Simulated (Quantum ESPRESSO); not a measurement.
# 1T-BiTeI, 1 layer: a series in biaxial strain, part 9 of 10

What law, if any, do the results for 1T-BiTeI, 1 layer follow against biaxial strain?

Quantum ESPRESSO 7.5; plane-wave DFT, PBE, GBRV ultrasoft pseudopotentials.

So far. Step 9 (Relaxing the ions, -3 %): The relaxation lowers the energy by 8 meV an atom. Step 12 (Relaxation with pw.x, 3 %): The relaxation lowers the energy by 6 meV an atom.

### 15. Relaxation with pw.x, 4 %

Level of this step: plane-wave DFT, PBE, GBRV ultrasoft pseudopotentials (Quantum ESPRESSO 7.5).

m8.relax.in reads:

```
&control
  prefix = 'm8.relax'
  outdir = './out'
  pseudo_dir = './pseudo'
  nstep = 40
  forc_conv_thr = 0.0003
  calculation = 'relax'
  tstress = .true.
/
&system
  ibrav = 0
  nat = 3
  ntyp = 3
  ecutwfc = 50
  ecutrho = 250
  occupations = 'smearing'
  smearing = 'fd'
  degauss = 0.002
/
&electrons
  conv_thr = 1e-09
  mixing_beta = 0.4
  electron_maxstep = 120
  mixing_mode = 'plain'
/
&ions
/
ATOMIC_SPECIES
  I   126.9045  i_pbe_v1.uspp.F.UPF
  Bi  208.9804  bi_pbe_v1.uspp.F.UPF
  Te  127.6000  te_pbe_v1.uspp.F.UPF
CELL_PARAMETERS angstrom
  4.59741954672000 0.00000000000000 0.00000000000000
  -2.29870977336000 3.98148211968000 0.00000000000000
  0.00000000000000 0.00000000000000 18.22564813900000
ATOMIC_POSITIONS crystal
  I   0.666666666700 0.333333333300 0.394419917700
  Bi  0.000000000000 0.000000000000 0.507959079600
  Te  0.333333333300 0.666666666700 0.601584565700
K_POINTS automatic
  12 12 1 0 0 0
```

Launch:

```
$ OMP_NUM_THREADS=1 mpirun -n 8 pw.x -nk 8 -in m8.relax.in > m8.relax.out
```

What it wrote:

```text
[banner, memory and clock lines left out]
Program PWSCF v.7.5 starts
[...]
Message from routine setup:
[...]
number of electrons       =        28.00
     number of Kohn-Sham states=           18
     kinetic-energy cutoff     =      50.0000  Ry
     charge density cutoff     =     250.0000  Ry
[...]
number of k points=    19  Fermi-Dirac smearing, width (Ry)=  0.0020
[...]
Dense  grid:   150221 G-vectors     FFT dimensions: (  45,  45, 180)
[...]
negative rho (up, down):  4.243E-02 0.000E+00
     Starting wfcs are   17 randomized atomic wfcs +    1 random wfcs
[...]
negative rho (up, down):  4.038E-02 0.000E+00
[...]
estimated scf accuracy    <       0.39170964 Ry
[...]
negative rho (up, down):  4.063E-02 0.000E+00
[...]
estimated scf accuracy    <       0.67329028 Ry
[...]
negative rho (up, down):  4.062E-02 0.000E+00
[...]
estimated scf accuracy    <       0.12427105 Ry
[...]
negative rho (up, down):  4.059E-02 0.000E+00
[...]
estimated scf accuracy    <       0.01117695 Ry
[...]
negative rho (up, down):  4.079E-02 0.000E+00
[...]
estimated scf accuracy    <       0.00101153 Ry
[...]
negative rho (up, down):  4.079E-02 0.000E+00
[...]
estimated scf accuracy    <       0.00080827 Ry
[...]
negative rho (up, down):  4.083E-02 0.000E+00
[...]
estimated scf accuracy    <       0.00009773 Ry
[...]
negative rho (up, down):  4.082E-02 0.000E+00
[...]
estimated scf accuracy    <       0.00005270 Ry
[...]
negative rho (up, down):  4.082E-02 0.000E+00
[...]
estimated scf accuracy    <       0.00000846 Ry
[...]
negative rho (up, down):  4.082E-02 0.000E+00
[...]
estimated scf accuracy    <       0.00000201 Ry
[...]
negative rho (up, down):  4.082E-02 0.000E+00
[...]
estimated scf accuracy    <       0.00000004 Ry
[...]
negative rho (up, down):  4.082E-02 0.000E+00
[...]
estimated scf accuracy    <       0.00000005 Ry
[...]
negative rho (up, down):  4.082E-02 0.000E+00
[...]
estimated scf accuracy    <          4.2E-09 Ry
[...]
negative rho (up, down):  4.082E-02 0.000E+00
[...]
estimated scf accuracy    <          1.8E-09 Ry
[...]
negative rho (up, down):  4.082E-02 0.000E+00
[...]
the Fermi energy is    -1.5167 ev
!    total energy              =    -277.49952558 Ry
     estimated scf accuracy    <          4.6E-10 Ry
     smearing contrib. (-TS)   =      -0.00000000 Ry
     internal energy E=F+TS    =    -277.49952558 Ry
[...]
one-electron contribution =    -531.43139636 Ry
     hartree contribution      =     271.48953901 Ry
     xc contribution           =    -127.27493045 Ry
     ewald contribution        =     109.71726223 Ry
     convergence has been achieved in  15 iterations
     negative rho (up, down):  4.082E-02 0.000E+00
[...]
Total force =     0.021733     Total SCF correction =     0.000053
[...]
negative rho (up, down):  4.082E-02 0.000E+00
[...]
negative rho (up, down):  4.090E-02 0.000E+00
[...]
negative rho (up, down):  4.089E-02 0.000E+00
[...]
estimated scf accuracy    <       0.00002006 Ry
[...]
negative rho (up, down):  4.089E-02 0.000E+00
[...]
estimated scf accuracy    <       0.00009496 Ry
[...]
negative rho (up, down):  4.089E-02 0.000E+00
[...]
estimated scf accuracy    <       0.00000059 Ry
[...]
negative rho (up, down):  4.089E-02 0.000E+00
[...]
estimated scf accuracy    <       0.00000015 Ry
[...]
negative rho (up, down):  4.089E-02 0.000E+00
[...]
estimated scf accuracy    <       0.00000001 Ry
[...]
negative rho (up, down):  4.089E-02 0.000E+00
[...]
estimated scf accuracy    <          2.4E-09 Ry
[...]
negative rho (up, down):  4.089E-02 0.000E+00
[...]
the Fermi energy is    -1.5286 ev
!    total energy              =    -277.49996856 Ry
     estimated scf accuracy    <          1.7E-10 Ry
     smearing contrib. (-TS)   =      -0.00000000 Ry
     internal energy E=F+TS    =    -277.49996856 Ry
[...]
one-electron contribution =    -532.35722753 Ry
     hartree contribution      =     271.95176860 Ry
     xc contribution           =    -127.27986260 Ry
     ewald contribution        =     110.18535296 Ry
     convergence has been achieved in   7 iterations
     negative rho (up, down):  4.089E-02 0.000E+00
[...]
Total force =     0.019098     Total SCF correction =     0.000025
[...]
negative rho (up, down):  4.089E-02 0.000E+00
[...]
WARNING: bfgs curvature condition failed, Theta= 0.913
[...]
negative rho (up, down):  4.092E-02 0.000E+00
[...]
negative rho (up, down):  4.092E-02 0.000E+00
[...]
estimated scf accuracy    <       0.00002170 Ry
[...]
negative rho (up, down):  4.092E-02 0.000E+00
[...]
estimated scf accuracy    <       0.00009626 Ry
[...]
negative rho (up, down):  4.091E-02 0.000E+00
[...]
estimated scf accuracy    <       0.00000080 Ry
[...]
negative rho (up, down):  4.091E-02 0.000E+00
[...]
estimated scf accuracy    <       0.00000023 Ry
[...]
negative rho (up, down):  4.091E-02 0.000E+00
[...]
estimated scf accuracy    <       0.00000002 Ry
[...]
negative rho (up, down):  4.091E-02 0.000E+00
[...]
estimated scf accuracy    <          2.8E-09 Ry
[...]
negative rho (up, down):  4.091E-02 0.000E+00
[...]
estimated scf accuracy    <          2.1E-10 Ry
[...]
negative rho (up, down):  4.091E-02 0.000E+00
[...]
the Fermi energy is    -1.5410 ev
!    total energy              =    -277.50039692 Ry
     estimated scf accuracy    <          2.3E-11 Ry
     smearing contrib. (-TS)   =      -0.00000000 Ry
     internal energy E=F+TS    =    -277.50039692 Ry
[...]
one-electron contribution =    -533.42230608 Ry
     hartree contribution      =     272.48396150 Ry
     xc contribution           =    -127.28541874 Ry
     ewald contribution        =     110.72336640 Ry
     convergence has been achieved in   8 iterations
     negative rho (up, down):  4.091E-02 0.000E+00
[...]
Total force =     0.016388     Total SCF correction =     0.000005
[...]
negative rho (up, down):  4.091E-02 0.000E+00
[...]
negative rho (up, down):  4.090E-02 0.000E+00
[...]
negative rho (up, down):  4.089E-02 0.000E+00
[...]
estimated scf accuracy    <       0.00004155 Ry
[...]
negative rho (up, down):  4.089E-02 0.000E+00
[...]
estimated scf accuracy    <       0.00016740 Ry
[...]
negative rho (up, down):  4.089E-02 0.000E+00
[...]
estimated scf accuracy    <       0.00000137 Ry
[...]
negative rho (up, down):  4.081E-02 0.000E+00
[...]
estimated scf accuracy    <       0.00000009 Ry
[...]
negative rho (up, down):  4.081E-02 0.000E+00
[...]
estimated scf accuracy    <       0.00000001 Ry
[...]
negative rho (up, down):  4.081E-02 0.000E+00
[...]
estimated scf accuracy    <          9.2E-10 Ry
[...]
negative rho (up, down):  4.081E-02 0.000E+00
[...]
estimated scf accuracy    <          9.9E-11 Ry
[...]
negative rho (up, down):  4.081E-02 0.000E+00
[...]
the Fermi energy is    -1.5827 ev
!    total energy              =    -277.50148038 Ry
     estimated scf accuracy    <          7.1E-12 Ry
     smearing contrib. (-TS)   =      -0.00000000 Ry
     internal energy E=F+TS    =    -277.50148038 Ry
[...]
one-electron contribution =    -537.74351902 Ry
     hartree contribution      =     274.64516311 Ry
     xc contribution           =    -127.30719105 Ry
     ewald contribution        =     112.90406658 Ry
     convergence has been achieved in   9 iterations
     negative rho (up, down):  4.081E-02 0.000E+00
[...]
Total force =     0.008314     Total SCF correction =     0.000006
[...]
negative rho (up, down):  4.081E-02 0.000E+00
[...]
negative rho (up, down):  4.079E-02 0.000E+00
[...]
negative rho (up, down):  4.079E-02 0.000E+00
[...]
estimated scf accuracy    <       0.00010335 Ry
[...]
negative rho (up, down):  4.079E-02 0.000E+00
[...]
estimated scf accuracy    <       0.00028643 Ry
[...]
negative rho (up, down):  4.079E-02 0.000E+00
[...]
estimated scf accuracy    <       0.00001111 Ry
[...]
negative rho (up, down):  4.079E-02 0.000E+00
[...]
estimated scf accuracy    <       0.00000216 Ry
[...]
negative rho (up, down):  4.079E-02 0.000E+00
[...]
estimated scf accuracy    <       0.00000015 Ry
[...]
negative rho (up, down):  4.079E-02 0.000E+00
[...]
estimated scf accuracy    <       0.00000002 Ry
[...]
negative rho (up, down):  4.079E-02 0.000E+00
[...]
estimated scf accuracy    <          1.1E-09 Ry
[...]
negative rho (up, down):  4.079E-02 0.000E+00
[...]
estimated scf accuracy    <          1.6E-10 Ry
[...]
negative rho (up, down):  4.079E-02 0.000E+00
[...]
the Fermi energy is    -1.6094 ev
!    total energy              =    -277.50176126 Ry
     estimated scf accuracy    <          2.2E-11 Ry
     smearing contrib. (-TS)   =      -0.00000000 Ry
     internal energy E=F+TS    =    -277.50176126 Ry
[...]
one-electron contribution =    -541.13971015 Ry
     hartree contribution      =     276.34532115 Ry
     xc contribution           =    -127.32372263 Ry
     ewald contribution        =     114.61635037 Ry
     convergence has been achieved in   9 iterations
     negative rho (up, down):  4.079E-02 0.000E+00
[...]
Total force =     0.006868     Total SCF correction =     0.000007
[...]
negative rho (up, down):  4.079E-02 0.000E+00
[...]
negative rho (up, down):  4.087E-02 0.000E+00
[...]
negative rho (up, down):  4.087E-02 0.000E+00
[...]
estimated scf accuracy    <       0.00000297 Ry
[...]
negative rho (up, down):  4.088E-02 0.000E+00
[...]
estimated scf accuracy    <       0.00000723 Ry
[...]
negative rho (up, down):  4.088E-02 0.000E+00
[...]
estimated scf accuracy    <       0.00000046 Ry
[...]
negative rho (up, down):  4.088E-02 0.000E+00
[...]
estimated scf accuracy    <       0.00000004 Ry
[...]
negative rho (up, down):  4.088E-02 0.000E+00
[...]
estimated scf accuracy    <          4.0E-09 Ry
[...]
negative rho (up, down):  4.088E-02 0.000E+00
[...]
estimated scf accuracy    <          4.4E-10 Ry
[...]
negative rho (up, down):  4.088E-02 0.000E+00
[...]
estimated scf accuracy    <          1.4E-10 Ry
[...]
negative rho (up, down):  4.088E-02 0.000E+00
[...]
the Fermi energy is    -1.6100 ev
!    total energy              =    -277.50180451 Ry
     estimated scf accuracy    <          2.1E-11 Ry
     smearing contrib. (-TS)   =      -0.00000000 Ry
     internal energy E=F+TS    =    -277.50180451 Ry
[...]
one-electron contribution =    -541.62404032 Ry
     hartree contribution      =     276.58901984 Ry
     xc contribution           =    -127.32555880 Ry
     ewald contribution        =     114.85877478 Ry
     convergence has been achieved in   8 iterations
     negative rho (up, down):  4.088E-02 0.000E+00
[...]
Total force =     0.005789     Total SCF correction =     0.000010
[...]
negative rho (up, down):  4.088E-02 0.000E+00
[...]
negative rho (up, down):  4.095E-02 0.000E+00
[...]
negative rho (up, down):  4.097E-02 0.000E+00
[...]
estimated scf accuracy    <       0.00001233 Ry
[...]
negative rho (up, down):  4.097E-02 0.000E+00
[...]
estimated scf accuracy    <       0.00004907 Ry
[...]
negative rho (up, down):  4.097E-02 0.000E+00
[...]
estimated scf accuracy    <       0.00000037 Ry
[...]
negative rho (up, down):  4.098E-02 0.000E+00
[...]
estimated scf accuracy    <       0.00000006 Ry
[...]
negative rho (up, down):  4.098E-02 0.000E+00
[...]
estimated scf accuracy    <          4.4E-09 Ry
[...]
negative rho (up, down):  4.098E-02 0.000E+00
[...]
estimated scf accuracy    <          3.9E-10 Ry
[...]
negative rho (up, down):  4.098E-02 0.000E+00
[...]
estimated scf accuracy    <          2.4E-11 Ry
[...]
negative rho (up, down):  4.098E-02 0.000E+00
[...]
the Fermi energy is    -1.6076 ev
!    total energy              =    -277.50185837 Ry
     estimated scf accuracy    <          2.6E-12 Ry
     smearing contrib. (-TS)   =      -0.00000000 Ry
     internal energy E=F+TS    =    -277.50185837 Ry
[...]
one-electron contribution =    -542.05565942 Ry
     hartree contribution      =     276.80749297 Ry
     xc contribution           =    -127.32670881 Ry
     ewald contribution        =     115.07301688 Ry
     convergence has been achieved in   8 iterations
     negative rho (up, down):  4.098E-02 0.000E+00
[...]
Total force =     0.003497     Total SCF correction =     0.000002
[...]
negative rho (up, down):  4.098E-02 0.000E+00
[...]
negative rho (up, down):  4.089E-02 0.000E+00
[...]
negative rho (up, down):  4.091E-02 0.000E+00
[...]
estimated scf accuracy    <       0.00002862 Ry
[...]
negative rho (up, down):  4.091E-02 0.000E+00
[...]
estimated scf accuracy    <       0.00012232 Ry
[...]
negative rho (up, down):  4.092E-02 0.000E+00
[...]
estimated scf accuracy    <       0.00000053 Ry
[...]
negative rho (up, down):  4.093E-02 0.000E+00
[...]
estimated scf accuracy    <       0.00000010 Ry
[...]
negative rho (up, down):  4.093E-02 0.000E+00
[...]
estimated scf accuracy    <       0.00000001 Ry
[...]
negative rho (up, down):  4.093E-02 0.000E+00
[...]
estimated scf accuracy    <          1.0E-09 Ry
[...]
negative rho (up, down):  4.093E-02 0.000E+00
[...]
estimated scf accuracy    <          8.5E-11 Ry
[...]
negative rho (up, down):  4.093E-02 0.000E+00
[...]
estimated scf accuracy    <          1.2E-11 Ry
[...]
negative rho (up, down):  4.093E-02 0.000E+00
[...]
the Fermi energy is    -1.6030 ev
!    total energy              =    -277.50188714 Ry
     estimated scf accuracy    <          1.8E-12 Ry
     smearing contrib. (-TS)   =      -0.00000000 Ry
     internal energy E=F+TS    =    -277.50188714 Ry
[...]
one-electron contribution =    -542.46754411 Ry
     hartree contribution      =     277.01701415 Ry
     xc contribution           =    -127.32737970 Ry
     ewald contribution        =     115.27602253 Ry
     convergence has been achieved in   9 iterations
     negative rho (up, down):  4.093E-02 0.000E+00
[...]
Total force =     0.000118     Total SCF correction =     0.000004
[...]
negative rho (up, down):  4.093E-02 0.000E+00
[...]
```

Wall time 2.4 min (8 MPI ranks of Arm Neoverse V2, shared host); peak memory 1.8 GiB; 20 min of CPU time.

Relaxation path:

```
step  energy less that of the first step (eV)  largest force (eV/Å)
   1                                   0.0000                0.4505
   2                                  -0.0060                0.3899
   3                                  -0.0119                0.3251
   4                                  -0.0191                0.2315
   5                                  -0.0266                0.1742
   6                                  -0.0304                0.1429
   7                                  -0.0310                0.1214
   8                                  -0.0317                0.0734
   9                                  -0.0321                0.0025
```

The atoms that moved most (Å):

```
atom     dx     dy      dz  length
 Te3  0.000  0.000  -0.086   0.086
  I1  0.000  0.000   0.086   0.086
```

The relaxed structure:

```
I Bi Te
1.0
     4.59742    0.00000    0.00000
    -2.29871    3.98148    0.00000
     0.00000    0.00000   18.22565
I Bi Te
1 1 1
Cartesian
  2.2987 1.3272 7.2743
  0.0000 0.0000 9.2586
  0.0000 2.6543 10.8778
```

The relaxation lowers the energy by 11 meV an atom.

Numbers from this step:

```
free energy  : -3775.6055 eV
Fermi energy : -1.603 eV
```

[end of part 9 of 10]

[Logs are printed without paths, hosts, clocks, repeated set-up lines and the standing remarks that a program may print on its own settings, such as how far it seeks lower states.]

[Hosts, paths, dates, database ids (printed as entryN), source tags and the programs' standing remarks are cut or masked in the printed files.]

[Maps of the electrostatic potential energy from the unnamed code leave out the sawtooth potential of an applied field or a dipole correction, so their vacuum need not be flat; planar profiles and work functions include it.]
